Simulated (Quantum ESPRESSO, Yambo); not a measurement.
# Beyond one shot: MgF2 (1T monolayer), part 2 of 2

Wanted: G0W0 and self-consistent gaps of MgF2 (1T monolayer).

Quantum ESPRESSO 7.5 and Yambo 5.3.0; PBE and many-body steps on it, plane waves. Known limits of the many-body steps: not at the basis limit.

So far. Step 2 (Empty states on the mesh, 9×9×1 mesh, 65 bands): On this mesh the gap is 7.624 eV. Step 4 (G0W0): The gap on the mesh goes from 7.62 eV to 12.81 eV, a correction of +5.18 eV.

## (5) evGW0, cycle 1

This step: evGW0 on PBE, plane waves, norm-conserving pseudopotentials.

gw2.in

```
HF_and_locXC
gw0
dyson
ppa
em1d
rim_cut
rim_w
RandQpts= 3000000
RandGvec= 100 RL
CUTGeo= "slab z"
RandGvecW= 9 RL
EXXRLvcs= 76 Ry
VXCRLvcs= 304 Ry
Chimod= "HARTREE"
% BndsRnXp
 1 | 65 |
%
NGsBlkXp= 8 Ry
% LongDrXp
 1 | 1 | 0 |
%
% GbndRnge
 1 | 65 |
%
DysSolver= "n"
ExtendOut
PPAPntXp= 27.21138 eV
% QPkrange
 1 | 12 | 7 | 17 |
%
GfnQPdb= "E < ./gw1/ndb.QP"
```

Started as:

```console
OMP_NUM_THREADS=1 mpirun -n 4 yambo -F gw2.in -J gw2,gw1_W -C gw2 > gw2.log
```

The log of the run:

```text
 Yambo, version 5.3.0

 [02] CORE Variables Setup
 =========================

  [... cell, symmetries and grids as in the set-up ...]

  [02.05] Energies & Occupations
  ==============================

  [X] === General ===
  [X] Electronic Temperature                        :  0.000000  0.000000 [eV K]
  [X] Bosonic    Temperature                        :  0.000000  0.000000 [eV K]
  [X] Finite Temperature mode                       : no
  [X] El. density                                   :  0.20973E+24 [cm-3]
  [X] Fermi Level                                   : -6.480783 [eV]

  [X] === Gaps and Widths ===
  [X] Conduction Band Min                           :  7.624131 [eV]
  [X] Valence Band Max                              :  0.000000 [eV]
  [X] Filled Bands                                  :  12
  [X] Empty Bands                                   :   13   65
  [X] Direct Gap                                    :  7.849246 [eV]
  [X] Direct Gap localized at k                     :  1
  [X] Indirect Gap                                  :  7.624131 [eV]
  [X] Indirect Gap between kpts                     :   7   1
  [X] Last valence band width                       :  0.264435 [eV]
  [X] 1st conduction band width                     :  6.246490 [eV]

 [03] Transferred momenta grid and indexing
 ==========================================

 IBZ Q-points                                      :  12
 BZ  Q-points                                      :   81

 K/Q-points units:
 rlu = crystal or reduced units; cc = cartesian coordinates; iku = interal k-units

 Q [ 1]         [rlu]:  0.000000  0.000000  0.000000
 Q [ 2]         [rlu]:  0.21360E-16  0.11111       0.0000
 Q [ 3]         [rlu]:  0.42720E-16  0.22222       0.0000
[...]
[G+QP] Direct Gap                                 :  13.10885 [eV]
  [G+QP] Direct Gap localized at k                  :  1
  [G+QP] Indirect Gap                               :  12.80607 [eV]
  [G+QP] Indirect Gap between kpts                  :  3  1
  [G+QP] Last valence band width                    :  0.331011 [eV]
  [G+QP] 1st conduction band width                  :  7.178761 [eV]

  [coarse-grid] Minimum Bare Gap        [ev]:  7.624131
  [coarse-grid] Minimum Gap Correction  [ev]:  5.181937

  Eqp @ K [ 1]
  -85.35837 -45.29696 -45.24078 -45.24078 -24.22012 -23.21545  -2.42167  -1.09716
   -1.09774  -0.31797  -0.31848  -0.30278  12.80607  13.80390  13.35644  15.74829
   15.96602  18.99781  20.67808  24.10962  25.05087  25.55780  25.55780  25.98597
  Eqp @ K [ 2]
[...]
Eqp @ K [ 3]
[...]
Eqp @ K [ 8]
[...]
Eqp @ K [ 9]
[...]
-2.57029  -1.26168  -0.33086  -0.33101  19.98483  20.32714  20.32671  20.09069
   20.90982  21.17077  21.38084  21.68150  21.68150  22.66757  23.07187  23.17904

 [08] Dipoles
 ============

  [08.01] Setup: observables and procedures
  =========================================

 [09] Dynamic Dielectric Matrix (PPA)
 ====================================

  Sc/G bands                                       :    1   65
  Sc/G damping                                     :  0.100000 ev
  Sc bands terminator                              : no
  Sx RL components                                 :   8533

  QP @ state[ 1 ] K range                          :   1  12
  QP @ state[ 1 ] b range                          :   7  17
  GF energies kind                                 : Perdew, Burke & Ernzerhof(X)+Perdew, Burke & Ernzerhof(C)+ E < ./gw1/ndb.QP + @E Fit
  GF WF`s kind                                     : Perdew, Burke & Ernzerhof(X)+Perdew, Burke & Ernzerhof(C)
  Xs energies kind                                 : Perdew, Burke & Ernzerhof(X)+Perdew, Burke & Ernzerhof(C)
  Xs WF`s kind                                     : Perdew, Burke & Ernzerhof(X)+Perdew, Burke & Ernzerhof(C)

 [16] Game Over & Game summary
```

This step gave:

| Quantity | Value |
| --- | --- |
| quasiparticle gap on the mesh | 13.10 eV |
| gap of the density functional on the mesh | 7.624 eV |
| k of the valence top | 0, 0.2222, 0 |
| k of the conduction bottom | 0, 0, 0 |
| least direct quasiparticle gap on the computed points | 13.40 eV |
| Z at the valence top | 0.8477 |
| Z at the conduction bottom | 0.9465 |

Against G0W0 in Yambo (9×9×1 mesh, 65 bands, screening to 108.8 eV, Godby-Needs plasmon pole), the gap moves by +0.291 eV.

The program's own table gives 13.374 eV, which is too large where the input levels are shifted: this version takes Σc at the unshifted level E₀, yet steps from the shifted one. The value above is the Newton step from E₀, E₀ + Z(Σc + Σx − Vxc), rebuilt from the printed columns.

## (6) evGW0, cycle 2

The corrected levels of the last cycle go back in.

gw3.in, as its differences from gw2.in of step 5:

```diff
@@ -30,2 +30,2 @@
 %
-GfnQPdb= "E < ./gw1/ndb.QP"
+GfnQPdb= "E < ./gw2_fix/ndb.QP"
```

Started as:

```console
OMP_NUM_THREADS=1 mpirun -n 4 yambo -F gw3.in -J gw3,gw1_W -C gw3 > gw3.log
```

The log of the run:

```text
 Yambo, version 5.3.0

 [02] CORE Variables Setup
 =========================

  [... cell, symmetries and grids as in the set-up ...]

  [02.05] Energies & Occupations
  ==============================

  [X] === General ===
  [X] Electronic Temperature                        :  0.000000  0.000000 [eV K]
  [X] Bosonic    Temperature                        :  0.000000  0.000000 [eV K]
  [X] Finite Temperature mode                       : no
  [X] El. density                                   :  0.20973E+24 [cm-3]
[...]
Sx RL components                                 :   8533

  QP @ state[ 1 ] K range                          :   1  12
  QP @ state[ 1 ] b range                          :   7  17
  GF energies kind                                 : Perdew, Burke & Ernzerhof(X)+Perdew, Burke & Ernzerhof(C)+ E < ./gw1/ndb.QP + @E Fit+ E < ./gw2_fix/
  GF WF`s kind                                     : Perdew, Burke & Ernzerhof(X)+Perdew, Burke & Ernzerhof(C)
  Xs energies kind                                 : Perdew, Burke & Ernzerhof(X)+Perdew, Burke & Ernzerhof(C)
  Xs WF`s kind                                     : Perdew, Burke & Ernzerhof(X)+Perdew, Burke & Ernzerhof(C)

 [16] Game Over & Game summary
```

This step gave:

```
quasiparticle gap on the mesh                         : 13.11 eV
gap of the density functional on the mesh             : 7.624 eV
k of the valence top                                  : 0, 0.2222, 0
k of the conduction bottom                            : 0, 0, 0
least direct quasiparticle gap on the computed points : 13.41 eV
```

Against the cycle before, the gap moves by +0.013 eV.

The program's own table gives 13.399 eV, which is too large where the input levels are shifted: this version takes Σc at the unshifted level E₀, yet steps from the shifted one. The value above is the Newton step from E₀, E₀ + Z(Σc + Σx − Vxc), rebuilt from the printed columns.

## (7) evGW0, cycle 3

gw4.in, as its differences from gw3.in of step 6:

```diff
@@ -30,2 +30,2 @@
 %
-GfnQPdb= "E < ./gw2_fix/ndb.QP"
+GfnQPdb= "E < ./gw3_fix/ndb.QP"
```

Started as:

```console
OMP_NUM_THREADS=1 mpirun -n 4 yambo -F gw4.in -J gw4,gw1_W -C gw4 > gw4.log
```

The log of the run:

```text
 Yambo, version 5.3.0

 [02] CORE Variables Setup
 =========================

  [... cell, symmetries and grids as in the set-up ...]

  [02.05] Energies & Occupations
  ==============================

  [X] === General ===
  [X] Electronic Temperature                        :  0.000000  0.000000 [eV K]
  [X] Bosonic    Temperature                        :  0.000000  0.000000 [eV K]
  [X] Finite Temperature mode                       : no
  [X] El. density                                   :  0.20973E+24 [cm-3]
[...]
Sx RL components                                 :   8533

  QP @ state[ 1 ] K range                          :   1  12
  QP @ state[ 1 ] b range                          :   7  17
  GF energies kind                                 : Perdew, Burke & Ernzerhof(X)+Perdew, Burke & Ernzerhof(C)+ E < ./gw1/ndb.QP + @E Fit+ E < ./gw2_fix/
  GF WF`s kind                                     : Perdew, Burke & Ernzerhof(X)+Perdew, Burke & Ernzerhof(C)
  Xs energies kind                                 : Perdew, Burke & Ernzerhof(X)+Perdew, Burke & Ernzerhof(C)
  Xs WF`s kind                                     : Perdew, Burke & Ernzerhof(X)+Perdew, Burke & Ernzerhof(C)

 [16] Game Over & Game summary
```

Numbers from this step:

```yaml
quasiparticle_gap_on_the_mesh: 13.11 eV
gap_of_the_density_functional_on_the_mesh: 7.624 eV
k_of_the_valence_top: 0, 0.2222, 0
k_of_the_conduction_bottom: 0, 0, 0
least_direct_quasiparticle_gap_on_the_computed_points: 13.41 eV
```

Against the cycle before, the gap moves by +0.001 eV.

The program's own table gives 13.400 eV, which is too large where the input levels are shifted: this version takes Σc at the unshifted level E₀, yet steps from the shifted one. The value above is the Newton step from E₀, E₀ + Z(Σc + Σx − Vxc), rebuilt from the printed columns.

## (8) Side by side

```tsv
run	mesh	bands	screening cutoff (eV)	DFT gap (eV)	gap on the mesh (eV)	direct (eV)
G0W0	9×9×1	65	108.8	7.624	12.806	13.109
evGW0, cycle 1	9×9×1	65	108.8	7.624	13.097	13.401
evGW0, cycle 2	9×9×1	65	108.8	7.624	13.111	13.414
evGW0, cycle 3	9×9×1	65	108.8	7.624	13.111	13.415
```

## (9) Summary of results

| Property | Result |
| --- | --- |
| G0W0 | 12.806 eV |
| evGW0, cycle 1 | 13.097 eV |
| evGW0, cycle 2 | 13.111 eV |
| evGW0, cycle 3 | 13.111 eV |
| known limits | not at the basis limit |

In words: evGW0 ends at 13.11 eV, +0.31 eV from G0W0, after 3 cycles; the last moved the gap by 0.001 eV. Bands and cutoff are finite, so the gap is not at the basis limit. The miss can reach some tenths of an eV and take either sign; the mesh is an error of its own.

[Paths, hosts, dates, memory and timing lines, banners, echoed tables and standing remarks are left out of the program output.]

[Logs are printed without paths, hosts, clocks, repeated set-up lines and the standing remarks that a program may print on its own settings, such as how far it seeks lower states.]

[Runs of the session that timed out or met a known fault of the program may be left out.]

[Hosts, paths, dates, database ids (printed as entryN), source tags and the programs' standing remarks are cut or masked in the printed files.]
